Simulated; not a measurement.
# The 1T-HfSSe bilayer (AA) between two gates, part 2 of 3

How do the bands of the 1T-HfSSe bilayer (AA) follow a displacement field between two gates?

Plane-wave DFT, PBE-D3(BJ), built-in PAW.

So far. Step 2 (Relaxation): The lattice constant a goes from 3.700 to 3.668 Å.

## (3) Gated layer, displacement field 0, start network

The slab is cut off from its images along the normal. Two sheets of opposite charge stand for the gates, so the stack stays neutral in a displacement field; barriers ahead of the sheets keep electrons from leaking to them. The uncharged case sets the zero.

The cell differs from the one that the last finished run ended in (c 50.574 → 48.800 Å).

The input, input.yaml:

```yaml
crystal:
  lattice:
    - [3.6679284319, 0.0, 0.0]
    - [-1.833964216, 3.1765192013, 0.0]
    - [0.0, 0.0, 48.8004742129]
  atoms:
    - { symbol: Se, position: [0.6666666667, 0.3333333333, 0.4077829226] }
    - { symbol: Hf, position: [0.0, 0.0, 0.4413315662] }
    - { symbol: S, position: [0.3333333333, 0.6666666667, 0.4700633647] }
    - { symbol: Se, position: [0.6666666667, 0.3333333333, 0.5299463922] }
    - { symbol: Hf, position: [0.0, 0.0, 0.5634233024] }
    - { symbol: S, position: [0.3333333333, 0.6666666667, 0.5922170774] }
  periodic: [true, true, false]
  symmetry: { detect: true }
kpoints:
  mp_grid: { grid: [24, 24, 1] }
  band_path:
    path: [[0, 0, 0], [0.5, 0, 0], [0.33333333, 0.33333333, 0], [0, 0, 0]]
    npoints: 16
hamiltonian:
  xc: pbe
  dispersion: d3bj
scf:
  occupations: { method: fermi_dirac, width: 0.02585 }
  convergence: { dr2_threshold: 1.0e-10 }
output:
  forces: true
  eigenvalues: true
  dos: { projected: true, e_range: [-3, 3], de: 0.01 }
  write_potential: true
  write_density: true
  volumetric_format: npy
  elf: true
external_charges:
  - { charge: 0, barrier: 10, axis: 3, height: 32.4, sigma: 0.25 }
  - { charge: 0, barrier: 10, axis: 3, height: 16.4, sigma: 0.25 }
```

On the command line:

```bash
> dft run input.yaml --threads 4 --pin off --max-ram 8192MiB --backend cpu --events-out ev --progress --plain --runs-dir out
```

Numbers of over 12 decimals in the logs are rounded to 6 here.

Log:

```text
[...]
Crystal: 6 atoms, lattice volume = 568.586 Å³
Basis set: ecut = 420 eV, 11071 PW (Γ), exchange–correlation on 50×50×720 points (8 copies of the dense FFT grid, shifted against one another)
Bands: 58, of which v1, the nominal top of the filled ones, is band 48 counted from 1 (47 counted from 0)
Symmetry: 6 space group operations
[...]
k-points: 61 of 576 (time reversal used)
[...]
SCF iter   1: F=—  HF=-44195.459611 eV  |F-HF|=—  |Δ(HF+E_count)|=         —  Δρ=9.10e-4  dr2=2.57e-2  ethr=1.77e-3  ⟨swp⟩=13.2  Hψ=22006  notcnv=0  defer=57
[...]
SCF iter  14: F=-44195.457005 eV  HF=-44195.457005 eV  |F-HF|=4.00e-10  |Δ(HF+E_count)|=  3.06e-10  Δρ=4.88e-8  dr2=5.81e-11  ethr=1.00e-12  ⟨swp⟩=23.3  Hψ=31595  notcnv=0
SCF 1 converged in 14 iterations: F = -44195.457005 eV  dr2 = 5.81e-11
[...]
NSCF: frozen V_eff on 49 k-points
[...]
SCF converged after 14 iterations
Free energy (F): -44195.457005 eV
[...]
Internal energy: -44195.457005 eV  (E = F + TS)
E sigma→0 (E₀):  -44195.457005 eV
Entropy (-TS):   -0.000000 eV (-0.000 meV/atom)
Fermi energy:    -5.366791 eV
[...]
--- Forces (eV/Å), atoms and charges each counted from 1 ---
  atom   1  Se     0.00000000     0.00000000     0.00543226
  atom   2  Hf    -0.00000000    -0.00000000     0.00225474
  atom   3  S     -0.00000000    -0.00000000     0.00096758
  atom   4  Se     0.00000000     0.00000000    -0.00132302
  atom   5  Hf    -0.00000000    -0.00000000    -0.00191336
  atom   6  S     -0.00000000    -0.00000000    -0.00327661
  external charge   1     0.00000000     0.00000000     0.00395103
  external charge   2     0.00000000     0.00000000    -0.00609148
  max |Σ_I F_I| component, the external charges' with the atoms': 1.14e-6 eV/Å
--- Band table (eV; the first three rows and the last of 61) ---
  k-point 0: bands = [... 44 lower, -5.7644, -5.7644, -5.6718, -5.6718, -4.1126, -4.1126, -4.0877, -4.0877, ... 6 higher]
  k-point 1: bands = [... 44 lower, -5.9304, -5.8406, -5.8327, -5.7354, -4.0894, -4.0613, -4.0369, -4.0093, ... 6 higher]
  k-point 2: bands = [... 44 lower, -6.2928, -6.1825, -6.0001, -5.8945, -4.0911, -4.0645, -3.8406, -3.8152, ... 6 higher]
  k-point 60: bands = [... 44 lower, -7.8918, -7.8842, -7.7782, -7.7735, -3.3748, -3.3028, -2.8937, -2.7286, ... 6 higher]
```

The job ended after 2.1 min (4 threads of Arm Neoverse V1, shared host; peak memory 2.2 GiB; 8.2 min of CPU time).

Numbers from this step:

```
gap along the path                                                                  : 0.6420 eV
smallest direct gap along the path                                                  : 1.559 eV
gap, the smaller of path and mesh                                                   : 0.6420 eV
potential beyond the upper barrier and gate, less the barrier, from the Fermi level : 5.375 eV
```

Running mean over a fixed 2.6 Å (it still follows the layers) of the planar mean; beyond a gate it holds the 10 eV model barrier. Table of electron's electrostatic potential energy less the Fermi level by z:

z (Å), electron's electrostatic potential energy less the Fermi level (eV) and a bar from the least value:
```
        4       15.4 ##############################
        5       15.4 ##############################
        6       15.4 ##############################
        7       15.4 ##############################
        8       15.4 ##############################
        9       15.4 ##############################
       10       15.4 ##############################
       11       15.4 ##############################
       12       15.4 ##############################
       13       15.4 ##############################
       14       15.4 ##############################
       15       15.1 ##############################
       16       11.9 ##########################
       17        8.0 ####################
       18        4.5 ################
       19        1.4 ############
       20       -3.0 ######
       21       -6.9 #
       22       -7.8 
       23       -3.8 #####
       24        0.5 ###########
       25        0.8 ###########
       26       -3.3 ######
       27       -7.0 #
       28       -7.7 
       29       -3.4 ######
       30        1.7 ############
       31        5.2 #################
       32        8.8 #####################
       33       12.7 ###########################
       34       15.3 ##############################
       35       15.4 ##############################
       36       15.4 ##############################
       37       15.4 ##############################
       38       15.4 ##############################
       39       15.4 ##############################
       40       15.4 ##############################
       41       15.4 ##############################
       42       15.4 ##############################
       43       15.4 ##############################
       44       15.4 ##############################
       45       15.4 ##############################
```

The density of states has structure finer than the step of the table below, so its rows give means over 0.2 eV, whole bins alone (the curve runs from -3 to 2.32 eV). Peaks (eV: height): -2.89: 10.3, -2.82: 14.7, -2.79: 10.0, -2.52: 11.0, -2.26: 7.10, -1.72: 7.74, -1.41: 9.44.

Table of density of states by energy, zero at the Fermi level of the run, which the smearing sets inside the gap; means over each step:

energy (eV), density of states (states/eV a cell) and a bar:
```
     -2.8        8.1 ##############################
     -2.6        4.0 ###############
     -2.4        3.1 ###########
     -2.2        5.3 ####################
     -2.0        5.0 ##################
     -1.8        6.2 #######################
     -1.6        6.1 ######################
     -1.4        6.2 #######################
     -1.2        2.7 ##########
     -1.0        2.5 #########
     -0.8        1.7 ######
     -0.6        0.7 ###
     -0.4        0.4 #
     -0.2        0.0 
      0.0        0.0 
      0.2        0.0 
      0.4        1.1 ####
      0.6        2.2 ########
      0.8        2.4 #########
      1.0        2.8 ##########
      1.2        3.7 ##############
      1.4        4.7 #################
      1.6        2.6 #########
      1.8        2.8 ##########
      2.0        2.9 ###########
      2.2        3.1 ###########
```

Projected DOS per atom over height of the atomic layer and energy from the Fermi level. Layers: Se Hf S Se Hf S from below.

Ten even steps from '_' (0.00 states/eV) to '@' (1.91 states/eV), each cell a mean:
```
..++__..++__
__++____++__
__++____++__
__**____##__
..@@__..%%__
__++____++__
__==____==__
__--____--__
____________
____________
____________
____________
..____..____
--__::--__::
--__..==__::
@@..==%%..==
@@::==@@..==
%%..--%%..--
%%::--##..--
++..::==..::
++::::++::--
**==##@@++##
```
Columns: height of the atomic layer (Å) from 19.9 to 28.9 (not evenly spaced); rows upwards: energy from the Fermi level (eV) from -2.98 to 2.32.

Electronic bands along the path, in eV, zero at the Fermi level of the run, which the smearing sets inside the gap:

| point | band 45 | band 46 | band 47 | band 48 | band 49 | band 50 | band 51 | band 52 |
| --- | --- | --- | --- | --- | --- | --- | --- | --- |
| Γ | -0.40 | -0.40 | -0.30 | -0.30 | 1.25 | 1.25 | 1.28 | 1.28 |
| halfway | -1.46 | -1.35 | -1.23 | -1.08 | 0.79 | 0.83 | 2.49 | 2.54 |
| M | -2.29 | -1.72 | -1.56 | -1.41 | 0.34 | 0.41 | 3.24 | 3.25 |
| halfway | -2.62 | -2.37 | -2.16 | -1.93 | 1.17 | 1.35 | 2.93 | 2.99 |
| K | -2.52 | -2.52 | -2.41 | -2.41 | 1.99 | 2.06 | 2.47 | 2.64 |
| halfway | -2.00 | -1.96 | -1.38 | -1.23 | 1.42 | 1.51 | 1.85 | 2.01 |
| Γ | -0.40 | -0.40 | -0.30 | -0.30 | 1.25 | 1.25 | 1.28 | 1.28 |

ELF in the ca plane at fractional y = 0.000, with atoms of Hf within 0.2 Å of it. It is the smooth field of the valence electrons, not physical close to the nuclei.

Ten even steps from '0' (0.00) to '9' (0.84), each cell a mean:
```
00000000000000011159997200000001103899940000
00000000000001233236874122100013422588622321
00000000000024577522222466410146764222236764
00000000000246888852125888620268887411378886
00000000001357888874247899720378888533589987
00000000001357888863236898720278887522589987
00000000000135778741113687510157875211257875
00000000000012455324552244200024542355323442
00000000000000122148996111000001212799831110
00000000000000010169998200000000103899950000
```
Columns run along c (16.0 Å, from fractional 0.29 to 0.62 of the cell), rows up along a (3.7 Å). Atoms in or near the plane, at fractional coordinates: Hf at (0.44, 0.00), Hf at (0.56, 0.00).

Electrostatic potential energy in the ca plane at fractional y = 0.000, with atoms of Hf within 0.2 Å of it. With pseudopotentials it is smooth inside the atoms' cores, unlike the true potential.

Ten even steps from '0' (-46 eV) to '9' (10 eV), each cell a mean:
```
99999999999888888887763000046778888776400003
99999999999888888887765201357778888777520025
99999999999888888877776544567778887777654456
99999999999888888777677666777778877767776667
99999999999888888776667777776777877666777777
99999999999888888776677777777777877766777777
99999999999888888877776656677778887777765566
99999999999888888877765322467778887777642246
99999999999888888887763000156778888776410014
99999999999888888887752000046778888776300003
```
Columns run along c (16.0 Å, from fractional 0.26 to 0.59 of the cell; values clipped at the 3rd and 97th percentile), rows up along a (3.7 Å). Atoms in or near the plane, at fractional coordinates: Hf at (0.44, 0.00), Hf at (0.56, 0.00).

Valence density in the ca plane at fractional y = 0.000, with atoms of Hf within 0.2 Å of it. It is the smooth field of the valence electrons, not physical close to the nuclei.

Ten steps, logarithmic in the rise over the least value, from '0' (0 e/Å³) to '9' (30 e/Å³), each cell a mean:
```
00000000000000000000014798620000000000369973
00000000000000000000012566310000000001146641
00000000000000000001111222111000000011112211
00000000000000000001111111111100000111111111
00000000000000000011111100111110001111110011
00000000000000000011111101111100000111110011
00000000000000000001111111111100000111111111
00000000000000000000111344211000000001134431
00000000000000000000013687520000000000258862
00000000000000000000014899620000000000379973
```
Columns run along c (16.0 Å, from fractional 0.26 to 0.59 of the cell), rows up along a (3.7 Å). Atoms in or near the plane, at fractional coordinates: Hf at (0.44, 0.00), Hf at (0.56, 0.00).

The gap, the smaller of path and mesh, is 0.642 eV.

## (4) Gated layer, displacement field 0.905 V/nm

input.yaml, as its differences from that of step 3:

```diff
@@ -28,3 +28,2 @@
   eigenvalues: true
-  dos: { projected: true, e_range: [-3, 3], de: 0.01 }
   write_potential: true
@@ -32,5 +31,6 @@
   volumetric_format: npy
-  elf: true
 external_charges:
   - { charge: 0, barrier: 10, axis: 3, height: 32.4, sigma: 0.25 }
+  - { charge: -0.005826, axis: 3, height: 33.9, sigma: 0.5 }
   - { charge: 0, barrier: 10, axis: 3, height: 16.4, sigma: 0.25 }
+  - { charge: 0.005826, axis: 3, height: 14.9, sigma: 0.5 }
```

Log:

```text
[...]
Crystal: 6 atoms, lattice volume = 568.586 Å³
Basis set: ecut = 420 eV, 11071 PW (Γ), exchange–correlation on 50×50×720 points (8 copies of the dense FFT grid, shifted against one another)
Bands: 58, of which v1, the nominal top of the filled ones, is band 48 counted from 1 (47 counted from 0)
Symmetry: 6 space group operations
[...]
k-points: 61 of 576 (time reversal used)
[...]
SCF iter   1: F=—  HF=-44196.867647 eV  |F-HF|=—  |Δ(HF+E_count)|=         —  Δρ=2.38e-2  dr2=5.04e0  ethr=3.10e-3  ⟨swp⟩=12.8  Hψ=21802  notcnv=0  defer=2
[...]
SCF iter  17: F=-44195.454665 eV  HF=-44195.454665 eV  |F-HF|=2.98e-10  |Δ(HF+E_count)|=  2.62e-10  Δρ=5.97e-8  dr2=8.45e-11  ethr=1.00e-12  ⟨swp⟩=8.2  Hψ=22383  notcnv=0
SCF 1 converged in 17 iterations: F = -44195.454665 eV  dr2 = 8.45e-11
[...]
SCF converged after 17 iterations
Free energy (F): -44195.454665 eV
[...]
Internal energy: -44195.454665 eV  (E = F + TS)
E sigma→0 (E₀):  -44195.454665 eV
Entropy (-TS):   -0.000000 eV (-0.000 meV/atom)
Fermi energy:    -5.377687 eV
[...]
--- Forces (eV/Å), atoms and charges each counted from 1 ---
  atom   1  Se     0.00000000     0.00000000    -0.00708526
  atom   2  Hf    -0.00000000    -0.00000000     0.03019880
  atom   3  S     -0.00000000    -0.00000000    -0.01449341
  atom   4  Se     0.00000000     0.00000000    -0.01265109
  atom   5  Hf    -0.00000000    -0.00000000     0.02823944
  atom   6  S     -0.00000000    -0.00000000    -0.02149876
  external charge   1     0.00000000     0.00000000     0.00373026
  external charge   2     0.00000000     0.00000000    -0.00026366
  external charge   3     0.00000000     0.00000000    -0.00644006
  external charge   4     0.00000000     0.00000000     0.00026342
  max |Σ_I F_I| component, the external charges' with the atoms': 3.16e-7 eV/Å
--- Band table (eV; the first three rows and the last of 61) ---
  k-point 0: bands = [... 44 lower, -5.7845, -5.7845, -5.6682, -5.6682, -4.1546, -4.1546, -4.0566, -4.0566, ... 6 higher]
  k-point 1: bands = [... 44 lower, -5.9486, -5.8525, -5.8386, -5.7321, -4.1303, -4.0778, -4.0315, -3.9794, ... 6 higher]
  k-point 2: bands = [... 44 lower, -6.2659, -6.2083, -6.0191, -5.8921, -4.1325, -4.0341, -3.8821, -3.7850, ... 6 higher]
  k-point 60: bands = [... 44 lower, -7.9221, -7.8715, -7.7797, -7.7789, -3.4055, -3.2807, -2.9048, -2.7337, ... 6 higher]
```

Elapsed: 2.4 min, on 4 threads; peak memory 1.9 GiB; 9.3 min of CPU time.

Numbers from this step:

```yaml
gap_along_the_path: 0.6125 eV
smallest_direct_gap_along_the_path: 1.514 eV
gap_the_smaller_of_path_and_mesh: 0.6125 eV
potential_beyond_the_upper_barrier_and_gate_less_the_barrier_from_the_fermi_level: 5.796 eV
```

The electronic bands at the labelled points (eV, zero at the Fermi level of the run, which the smearing sets inside the gap):

| point | band 45 | band 46 | band 47 | band 48 | band 49 | band 50 | band 51 | band 52 |
| --- | --- | --- | --- | --- | --- | --- | --- | --- |
| Γ | -0.41 | -0.41 | -0.29 | -0.29 | 1.22 | 1.22 | 1.32 | 1.32 |
| halfway | -1.47 | -1.36 | -1.22 | -1.07 | 0.76 | 0.87 | 2.47 | 2.58 |
| M | -2.29 | -1.71 | -1.56 | -1.40 | 0.32 | 0.44 | 3.21 | 3.30 |
| halfway | -2.63 | -2.36 | -2.16 | -1.92 | 1.16 | 1.37 | 2.91 | 3.02 |
| K | -2.54 | -2.49 | -2.40 | -2.40 | 1.97 | 2.10 | 2.47 | 2.64 |
| halfway | -2.00 | -1.96 | -1.40 | -1.21 | 1.40 | 1.53 | 1.86 | 2.02 |
| Γ | -0.41 | -0.41 | -0.29 | -0.29 | 1.22 | 1.22 | 1.32 | 1.32 |

The gap, the smaller of path and mesh, is 0.613 eV.

## (5) Gated layer, displacement field 1.81 V/nm

input.yaml, as its differences from that of step 4:

```diff
@@ -33,4 +33,4 @@
   - { charge: 0, barrier: 10, axis: 3, height: 32.4, sigma: 0.25 }
-  - { charge: -0.005826, axis: 3, height: 33.9, sigma: 0.5 }
+  - { charge: -0.011651, axis: 3, height: 33.9, sigma: 0.5 }
   - { charge: 0, barrier: 10, axis: 3, height: 16.4, sigma: 0.25 }
-  - { charge: 0.005826, axis: 3, height: 14.9, sigma: 0.5 }
+  - { charge: 0.011651, axis: 3, height: 14.9, sigma: 0.5 }
```

Log:

```text
[...]
Crystal: 6 atoms, lattice volume = 568.586 Å³
Basis set: ecut = 420 eV, 11071 PW (Γ), exchange–correlation on 50×50×720 points (8 copies of the dense FFT grid, shifted against one another)
Bands: 58, of which v1, the nominal top of the filled ones, is band 48 counted from 1 (47 counted from 0)
Symmetry: 6 space group operations
[...]
k-points: 61 of 576 (time reversal used)
[...]
--- Band table (eV; the first three rows and the last of 61) ---
  k-point 0: bands = [... 44 lower, -5.8270, -5.8270, -5.6439, -5.6439, -4.2030, -4.2030, -4.0206, -4.0206, ... 6 higher]
  k-point 1: bands = [... 44 lower, -5.9901, -5.8942, -5.8145, -5.7085, -4.1785, -4.1261, -3.9958, -3.9437, ... 6 higher]
  k-point 2: bands = [... 44 lower, -6.2515, -6.2142, -6.0597, -5.8696, -4.1808, -3.9982, -3.9307, -3.7493, ... 6 higher]
  k-point 60: bands = [... 44 lower, -7.9709, -7.8498, -7.7717, -7.7672, -3.4490, -3.2473, -2.9353, -2.7598, ... 6 higher]
[key lines of the parts left out:]
SCF converged after 16 iterations
Free energy (F): -44195.447856 eV
Fermi energy:    -5.386374 eV
```

It took 2.2 min on 4 threads; peak memory 1.9 GiB.

The gap, the smaller of path and mesh, is 0.547 eV.

## (6) Gated layer, displacement field 2.71 V/nm

input.yaml, as its differences from that of step 5:

```diff
@@ -33,4 +33,4 @@
   - { charge: 0, barrier: 10, axis: 3, height: 32.4, sigma: 0.25 }
-  - { charge: -0.011651, axis: 3, height: 33.9, sigma: 0.5 }
+  - { charge: -0.017477, axis: 3, height: 33.9, sigma: 0.5 }
   - { charge: 0, barrier: 10, axis: 3, height: 16.4, sigma: 0.25 }
-  - { charge: 0.011651, axis: 3, height: 14.9, sigma: 0.5 }
+  - { charge: 0.017477, axis: 3, height: 14.9, sigma: 0.5 }
```

Log:

```text
[...]
Crystal: 6 atoms, lattice volume = 568.586 Å³
Basis set: ecut = 420 eV, 11071 PW (Γ), exchange–correlation on 50×50×720 points (8 copies of the dense FFT grid, shifted against one another)
Bands: 58, of which v1, the nominal top of the filled ones, is band 48 counted from 1 (47 counted from 0)
Symmetry: 6 space group operations
[...]
k-points: 61 of 576 (time reversal used)
[...]
--- Band table (eV; the first three rows and the last of 61) ---
  k-point 0: bands = [... 44 lower, -5.8759, -5.8759, -5.6146, -5.6146, -4.2522, -4.2522, -3.9852, -3.9852, ... 6 higher]
  k-point 1: bands = [... 44 lower, -6.0380, -5.9427, -5.7853, -5.6795, -4.2278, -4.1754, -3.9605, -3.9083, ... 6 higher]
  k-point 2: bands = [... 44 lower, -6.2584, -6.1918, -6.1075, -5.8414, -4.2301, -3.9802, -3.9629, -3.7140, ... 6 higher]
  k-point 60: bands = [... 44 lower, -8.0268, -7.8215, -7.7567, -7.7498, -3.4955, -3.2122, -2.9764, -2.7957, ... 6 higher]
[key lines of the parts left out:]
SCF converged after 18 iterations
Free energy (F): -44195.436579 eV
Fermi energy:    -5.394513 eV
```

Elapsed: 2.5 min, on 4 threads; peak memory 1.9 GiB; 9.9 min of CPU time.

The gap, the smaller of path and mesh, is 0.472 eV.

(Part 2 of 3 ends here.)

[Logs are printed without paths, hosts, clocks, repeated set-up lines and the standing remarks that a program may print on its own settings, such as how far it seeks lower states.]

[Hosts, paths, dates, database ids (printed as entryN), source tags and the programs' standing remarks are cut or masked in the printed files.]

[Maps of the electrostatic potential energy from the program leave out the sawtooth potential of an applied field or a dipole correction, so their vacuum need not be flat; planar profiles and work functions include it.]
